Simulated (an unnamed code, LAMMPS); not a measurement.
# A ladder of settings on glassy 67P2O5-33MgO (mol %) (80 atoms), part 2 of 2

Aim: see how far forces, energy, pressure and gap of glassy 67P2O5-33MgO (mol %) (80 atoms) move when the settings change, and what each change costs. A setting counts as converged where the r.m.s. difference of forces stays under 1 % of the r.m.s. force.

unnamed code; Kohn-Sham DFT, PBE, PAW (set soft_2), plane waves.

The cell: 20 P, 5 Mg and 55 O. The quench rate of 25 K/ps far exceeds what a furnace or splat quench reaches. The starting topology of bonds comes from the classical model. Only the Γ point is sampled in the main run, in a cell whose shortest periodic width is 10 Å.

So far. Step 11 (Cutoff 500 eV): Forces differ from the reference by 0.98 meV/Å r.m.s., 0.073 % of their size, well within a tolerance of 1 %; the energy by -3.6 meV/atom and the pressure by +0.020 GPa. Step 12 (A changed input): The fault in the input: a keyword of another program (ENCUT = 0.3). The fix is to take the foreign keyword out.

**14. The reference in detail**

The comparisons rest on this run, so its electronic structure is set out here.

Neighbours are counted within 2.11 Å (O-P), 2.68 Å (O-Mg).

Length of the force by element and coordination:

```tsv
element	coordination	atoms	mean length of the force (eV/Å)	spread	least	most
Mg	all	5	1.07	0.276	0.765	1.58
O	all	55	1.64	0.900	0.389	3.89
O	1	9	0.931	0.542	0.424	2.19
O	2	43	1.80	0.866	0.482	3.89
O	3	3	1.55	1.15	0.389	3.12
P	all	20	3.20	1.10	1.03	5.12
P	4	17	3.35	0.925	1.60	5.12
P	5	2	2.80	1.76	1.03	4.56
P	6	1	1.57	0	1.57	1.57
```

Density of states as counts of states in windows of 1 eV (from the Fermi level), total and the larger projections:

```tsv
from (eV)	to (eV)	total	O p	P p	O s
-14	-13	9.0	5.6	1.6	0.8
-13	-12	10.2	6.7	2.2	0.6
-12	-11	12.9	8.8	3.3	0.4
-11	-10	5.2	3.5	1.4	0.1
-10	-9	6.4	4.4	0.7	0.8
-9	-8	21.3	15.9	2.1	2.1
-8	-7	30.0	24.0	2.6	2.2
-7	-6	42.0	36.3	2.3	1.9
-6	-5	39.4	34.6	1.8	1.7
-5	-4	45.0	41.1	1.6	1.2
-4	-3	43.4	40.5	1.3	0.6
-3	-2	30.3	28.7	0.7	0.2
-2	-1	21.5	20.4	0.5	0.1
-1	0	0.7	0.7	0.0	0.0
0	1	1.0	0.1	0.1	0.2
1	2	4.3	0.8	0.7	0.8
2	3	6.6	1.0	1.3	1.2
3	4	8.7	1.0	1.9	1.2
4	5	14.2	2.0	4.5	1.9
```

Between -26 and -14 eV lie 123 more states.

The stored curve holds about 440 of the 480 electrons; the rest, give or take the few that broadening carries across the Fermi level, lie in deeper levels below its range.

The levels nearest the highest filled one (over half full), pooled over k-points and spins:

```tsv
level less the highest filled one (eV)	occupation
-0.474	2
-0.423	2
-0.411	2
-0.349	2
-0.238	2
0	2
2.03	0
2.87	0
3.00	0
3.39	0
3.74	0
3.91	0
```

Valence density in the ac plane at fractional y = 0.466, with atoms of P and Mg and O within 0.2 Å of it. It is the smooth field of the valence electrons, not physical close to the nuclei.

Values in units of 1e0 e/Å³, 13 rows by 16 columns, each cell a mean:
```
3.0 1.1 0.4 1.5 2.7 0.6 0.4 0.5 0.2 0.0 0.0 0.0 0.1 0.1 0.1 1.0
2.1 1.0 0.5 2.4 4.4 1.0 0.5 0.4 0.1 0.0 0.0 0.0 0.0 0.0 0.1 0.7
0.1 0.1 0.1 0.2 0.3 0.3 1.6 3.2 0.6 0.0 0.0 0.0 0.0 0.0 0.0 0.0
0.0 0.0 0.1 0.1 0.1 0.1 0.8 1.5 0.3 0.0 0.0 0.0 0.0 0.0 0.0 0.0
0.0 0.0 0.1 0.1 0.2 5.5 3.2 0.1 0.0 0.0 0.0 0.0 0.0 0.0 0.0 0.0
0.0 0.0 0.0 0.1 0.3 7.4 4.3 0.1 0.0 0.0 0.0 0.1 0.5 0.7 0.2 0.0
0.2 0.2 0.1 0.1 0.2 0.1 0.1 0.0 0.0 0.0 0.1 0.2 2.9 5.4 0.9 0.1
2.9 2.4 0.3 0.1 0.2 0.1 0.0 0.0 0.0 0.1 0.1 0.1 0.7 1.3 0.4 0.5
2.0 1.6 0.2 0.0 0.0 0.0 0.0 0.0 0.0 0.0 0.0 0.0 0.1 0.3 0.3 0.4
0.1 0.1 0.1 0.0 0.0 0.0 0.1 0.3 0.3 0.2 0.3 0.2 0.3 1.1 0.8 0.1
0.0 0.0 0.1 0.2 0.1 0.0 0.2 0.5 0.4 1.5 4.7 2.2 0.5 0.6 0.4 0.1
0.0 0.0 0.1 0.1 0.1 0.0 0.3 0.7 0.5 1.0 2.8 1.5 0.4 0.5 0.3 0.0
0.2 0.1 0.1 0.1 0.1 0.1 0.6 1.7 0.6 0.1 0.1 0.1 0.3 0.5 0.2 0.1
```
Columns run along a (10.3 Å), rows up along c (10.3 Å). Atoms in or near the plane, at fractional coordinates: P at (0.50, 0.16), P at (0.80, 0.14), Mg at (0.36, 0.60), O at (0.82, 0.48), O at (0.65, 0.16), O at (0.26, 0.90).

Electrostatic potential energy in the ac plane at fractional y = 0.466, with atoms of P and Mg and O within 0.2 Å of it. With pseudopotentials it is smooth inside the atoms' cores, unlike the true potential.

Ten even steps from '_' (-46 eV) to '@' (11 eV), each cell a mean:
```
++++######%%%%####%%%%%%%%%%%%@@@@@@@@@@@@@@@@@@@@@@@@@@%%
....==++++**--....++######%%@@@@@@@@@@@@@@@@@@@@@@@@@@@@++
----++==++**::__..++****##%%@@@@@@@@@@@@@@@@@@@@@@@@@@@@##
%%%%######%%##++**%%########@@@@@@@@@@@@@@@@@@@@@@@@@@@@@@
@@@@@@%%@@@@@@@@@@@@%%##==--**@@@@@@@@@@@@@@@@@@@@@@@@@@@@
@@@@@@@@@@@@@@@@@@@@@@##--::++@@@@@@@@@@@@@@@@@@@@@@@@@@@@
@@@@@@@@@@@@@@@@@@%%%%%%##**%%@@@@@@@@@@@@@@@@@@@@@@@@@@@@
@@@@@@@@@@@@@@@@%%##**##%%%%@@@@@@@@@@@@@@@@@@@@@@@@@@@@@@
@@@@@@@@@@@@@@%%##::__..**%%@@@@@@@@@@@@@@@@@@@@@@@@@@@@@@
@@@@@@@@@@@@@@%%**______==%%@@@@@@@@@@@@@@@@@@@@@@@@@@@@@@
@@@@@@@@@@@@@@%%##==..--**%%@@@@@@@@@@@@@@@@%%####@@@@@@@@
@@@@@@@@@@@@@@@@%%%%####%%@@@@@@@@@@@@@@@@%%++....++@@@@@@
@@@@@@@@@@@@@@@@@@@@@@@@@@@@@@@@@@@@@@@@@@%%==____==%%@@@@
**==++%%@@@@@@@@@@@@@@@@@@@@@@@@@@@@@@@@@@@@%%++++##%%%%%%
::__::##@@@@@@@@@@@@@@@@@@@@@@@@@@@@@@@@@@@@@@@@@@@@%%%%%%
++--++%%@@@@@@@@@@@@@@@@@@@@@@@@@@@@@@@@@@@@@@@@@@@@@@%%%%
@@%%@@@@@@@@@@@@@@@@@@@@@@@@@@@@@@@@@@@@@@@@@@@@%%%%%%@@@@
@@@@@@@@@@@@@@@@@@@@@@@@@@%%####%%@@@@@@@@@@%%%%##**%%@@@@
@@@@@@@@@@@@@@@@@@@@@@%%##==::::++##****####++==++##%%@@@@
@@@@@@@@@@@@@@@@@@@@@@%%++______::==..__::--______++%%@@@@
@@@@@@@@@@@@@@@@@@@@@@%%++..____::==..__::::______--##@@@@
@@@@@@@@@@@@@@@@@@@@@@%%##==::--**##**++**++..__..++%%@@@@
@@@@@@@@@@@@@@@@@@@@@@@@##++**##%%@@@@@@%%##**++**%%@@@@@@
@@@@@@@@@@@@@@@@@@@@@@%%##++**%%@@@@@@@@@@@@%%%%%%@@@@@@@@
```
Columns run along a (10.3 Å; values clipped at the 3rd and 97th percentile), rows up along c (10.3 Å). Atoms in or near the plane, at fractional coordinates: P at (0.50, 0.16), P at (0.80, 0.14), Mg at (0.36, 0.60), O at (0.82, 0.48), O at (0.65, 0.16), O at (0.26, 0.90).

**15. Structure statistics**

These statistics describe the geometry on which the runs were made.

Density 2.44 g/cm³, 13.80 Å³ an atom.

Pair distribution functions g(r), in bins of 0.2 Å:

```tsv
r (Å)	total	O-O	O-P	O-Mg	P-P	P-Mg	Mg-Mg
1.40	1.14	0.00	3.31	0.00	0.00	0.00	0.00
1.60	3.29	0.00	9.59	0.00	0.00	0.00	0.00
1.80	0.27	0.00	0.67	0.45	0.00	0.00	0.00
2.00	0.47	0.00	0.22	4.67	0.00	0.00	0.00
2.20	0.28	0.23	0.00	2.06	0.00	0.00	0.00
2.40	1.41	2.93	0.00	0.28	0.00	0.00	0.00
2.60	1.34	2.83	0.00	0.00	0.00	0.00	0.00
2.80	0.23	0.45	0.05	0.00	0.00	0.00	0.00
3.00	0.54	0.73	0.18	0.37	1.19	0.93	0.00
3.20	1.03	0.87	0.50	0.93	4.56	2.56	0.00
3.40	0.86	0.91	0.56	0.55	0.58	4.17	6.18
3.60	0.80	0.70	1.13	0.85	0.00	0.33	0.00
3.80	1.38	0.75	2.49	1.33	0.45	0.64	2.54
4.00	1.31	0.86	2.05	1.72	0.55	0.81	0.00
4.20	1.06	0.97	1.29	0.82	1.01	0.49	2.02
4.40	1.00	0.93	0.87	1.81	1.12	0.90	1.75
4.60	1.06	1.17	0.74	1.45	1.55	0.83	0.00
4.80	1.22	1.60	0.87	0.82	1.14	0.76	0.00
5.00	0.94	1.03	0.80	0.71	1.41	0.90	0.00
```

Bonds by pair of elements; cutoffs follow the first minimum of g(r), held within bounds set by covalent radii, and pairs that aren't listed don't count as bonded:

```tsv
pair A-B	cutoff (Å)	bonds	mean length (Å)	spread (Å)	shortest (Å)	B about A	A about B
O-P	2.11	84	1.57	0.089	1.45	1.53	4.2
O-Mg	2.68	20	2.07	0.105	1.86	0.364	4
```

How many atoms have how many bonded neighbours:

```tsv
element	mean	1	2	3	4	5	6
Mg	4	0	0	0	5	0	0
O	1.89	9	43	3	0	0	0
P	4.2	0	0	0	17	2	1
```

Bond angles, per cent of each kind in bins of 5°:

```tsv
angle (°)	O-P-O	O-Mg-O	P-O-P	Mg-O-P
80–85	4.4	3.3	0.0	0.0
85–90	3.6	6.7	0.0	0.0
90–95	5.8	10.0	0.0	0.0
95–100	4.4	26.7	0.0	0.0
100–105	13.9	10.0	0.0	0.0
105–110	29.2	3.3	0.0	0.0
110–115	22.6	13.3	0.0	10.0
115–120	10.2	0.0	0.0	0.0
120–125	0.7	6.7	0.0	10.0
125–130	0.0	6.7	0.0	10.0
130–135	0.0	3.3	0.0	10.0
135–140	0.0	0.0	0.0	10.0
140–145	0.7	3.3	3.5	15.0
145–150	0.7	0.0	3.5	5.0
150–155	0.0	3.3	3.5	10.0
155–160	1.5	3.3	6.9	10.0
160–165	0.0	0.0	13.8	5.0
165–170	0.7	0.0	34.5	5.0
170–175	0.7	0.0	27.6	0.0
175–180	0.7	0.0	6.9	0.0
```

Bond angles (no mean is given where the spread exceeds 20°):

```tsv
angle	count	mean (°)	spread (°)
O-P-O	137	109	15.1
O-Mg-O	30	109	19.3
P-O-P	29	166	8.3
Mg-O-P	20	139	15.5
Mg-O-Mg	3	109	12.7
```

Oxygen atoms by the number of network formers (Si, P, Ge, B, Al, As, Ga) bound to them:

```tsv
network formers bound to O	O atoms	per cent
0	0	0
1	26	47.3
2	29	52.7
```

Network units: each former by its oxygen neighbours and how many of them bridge to another former:

```tsv
former	O neighbours	bridging O	atoms
P	4	1	1
P	4	2	5
P	4	3	11
P	5	4	2
P	6	6	1
```

Bond length by coordination (bonds to H left out):

```tsv
element	coordination	atoms	mean bond length (Å)
O	1	9	1.49
O	2	43	1.65
O	3	3	1.96
P	4	17	1.54
P	5	2	1.66
P	6	1	1.76
```

Rings of the network by King's shortest-path rule, up to 12 atoms, one path for each pair of neighbours; H, halogens, alkali and alkaline-earth atoms are left out, and the last column divides by all other atoms, bonded or not:

```tsv
ring size (atoms)	rings	per network atom
8	1	0.013
10	1	0.013
12	2	0.027
```

For some of the pairs, g(r) has its first main peak near 2.5 Å (O-O), 1.5 Å (O-P), 2.1 Å (O-Mg), 3.1 Å (P-P) and 3.4 Å (P-Mg). Counting bonds as in the table, all Mg atoms have 4, 78 % of O atoms have 2 and 85 % of P atoms have 4 bonded neighbours. The O-P-O angle averages 109° with a spread of 15°. 53 % of the oxygens bridge two formers (P) and 47 % are non-bridging. The commonest P unit has 4 oxygens, 3 of them shared with other formers (11 of 20 atoms). Rings of 12 atoms are the most common (50 % of those counted); sizes run from 8 to 12, where the search stops.

A closer look about Mg21, one of the 5 Mg atoms: 13 atoms, nearest first, numbered in the order of the input, with positions taken from that point.

```tsv
atom	x	y	z	distance (Å)	bonds	Fx	Fy	Fz (eV/Å)
Mg21	0.00	0.00	0.00	0.00	4	0.60	0.11	0.46
O52	-0.87	-1.46	0.97	1.96	2	-0.68	0.14	0.74
O39	-0.81	1.41	-1.18	2.00	2	-0.76	-2.65	0.94
O49	0.90	1.31	1.32	2.06	2	-0.18	-0.15	0.85
O26	1.35	-1.15	-1.08	2.08	3	0.03	2.48	1.90
P4	-0.28	2.72	-1.48	3.11	4	-0.69	3.73	0.62
O44	1.30	2.62	-1.51	3.29	2	-1.33	0.37	-0.27
P1	2.29	1.29	1.99	3.30	4	-0.65	-0.64	-3.92
P14	1.32	-2.59	-1.59	3.31	4	0.18	0.91	-3.90
O50	3.11	0.25	1.24	3.36	2	0.70	-1.11	0.11
Mg23	3.35	-0.51	-0.54	3.43	4	-0.84	0.28	-0.19
O69	-2.67	1.55	1.50	3.43	2	0.34	-0.27	0.22
P17	-1.55	-2.38	1.96	3.45	4	2.98	0.25	-0.91
```

The column of bonds counts only the pairs O-P within 2.11 Å, O-Mg within 2.68 Å; other neighbours, such as metal atoms beside each other in a compound, aren't counted, and periodic images can show an atom twice.

**16. Outcome**

```
free energy per atom                             : -699.5166 eV/atom
pressure                                         : -0.4414 GPa
r.m.s. force component                           : 1.336 eV/Å
gap (highest filled to lowest empty level) : 2.028 eV
wall time of the 9 DFT runs                      : 7.4 min
```

Tightening the reference moves its forces by 0.073 % with a cutoff of 500 eV, 0.56 % with the k-mesh 2×2×2 and 0.001 % with the preset high at the same cutoff, within the tolerance. Among the changes of functional, dispersion, potentials or spin set against this reference, functional HSE06 moves the forces most, by 322 meV/Å r.m.s. (24 %). The gap changes by +1.74 eV with HSE06.

In the run with charge -1 (smearing 0.025 eV, spin polarised): the moment of 0.92 μB falls short of a whole electron because smearing spreads the odd electron over both spins. In the reference run: the highest filled and lowest empty levels differ by 2.03 eV (at Γ alone); a semilocal functional tends to put such gaps too low. In a disordered cell it changes from sample to sample, and tail or defect levels can set it. Counting bonds as in the table, all Mg atoms have 4, 78 % of O atoms have 2 and 85 % of P atoms have 4 bonded neighbours. 53 % of the oxygens bridge two formers (P) and 47 % are non-bridging.

What to keep in mind: The force components of 1.3 eV/Å r.m.s. reflect the temperature of the frame as well as the gap between the generating potential and DFT. The pressure of a single frame lacks the kinetic term. Charged cells carry a uniform neutralising background, with no correction for images.

Measured cost of this study's runs, whether or not they are used above (MgP4O11, 80 atoms), on shared hosts:

| program | run | level | charge | k-mesh | cutoff | hardware | runs | wall time |
| --- | --- | --- | --- | --- | --- | --- | --- | --- |
| unnamed code | SCF and DOS | PBE | 0 | 1×1×1 | 420 eV | 4 threads of Arm Neoverse V2 | 2 | 14 to 16 s each |
| unnamed code | SCF and DOS | RPBE | 0 | 1×1×1 | 420 eV | 4 threads of Arm Neoverse V2 | 1 | 13 s |
| unnamed code | SCF and DOS | PBE | 0 | 1×1×1 | 600 eV | 4 threads of Arm Neoverse V2 | 1 | 23 s |
| unnamed code | SCF and DOS | PBE | 0 | 2×2×2 | 420 eV | 4 threads of Arm Neoverse V2 | 1 | 2 min |
| unnamed code | SCF and DOS | PBE, spin-polarised | -1 | 1×1×1 | 420 eV | 4 threads of Arm Neoverse V2 | 1 | 35 s |
| unnamed code | SCF and DOS | HSE06 | 0 | 1×1×1 | 420 eV | 4 threads of Arm Neoverse V2 | 1 | 3.2 min |
| unnamed code | SCF and DOS | PBE+D3(BJ) | 0 | 1×1×1 | 420 eV | 4 threads of Arm Neoverse V2 | 1 | 15 s |
| unnamed code | SCF and DOS | PBE | 0 | 1×1×1 | 500 eV | 4 threads of Arm Neoverse V2 | 1 | 18 s |

[Logs are printed without paths, hosts, clocks, repeated set-up lines and the standing remarks that a program may print on its own settings, such as how far it seeks lower states.]

[Hosts, paths, dates, database ids (printed as entryN), source tags and the programs' standing remarks are cut or masked in the printed files.]
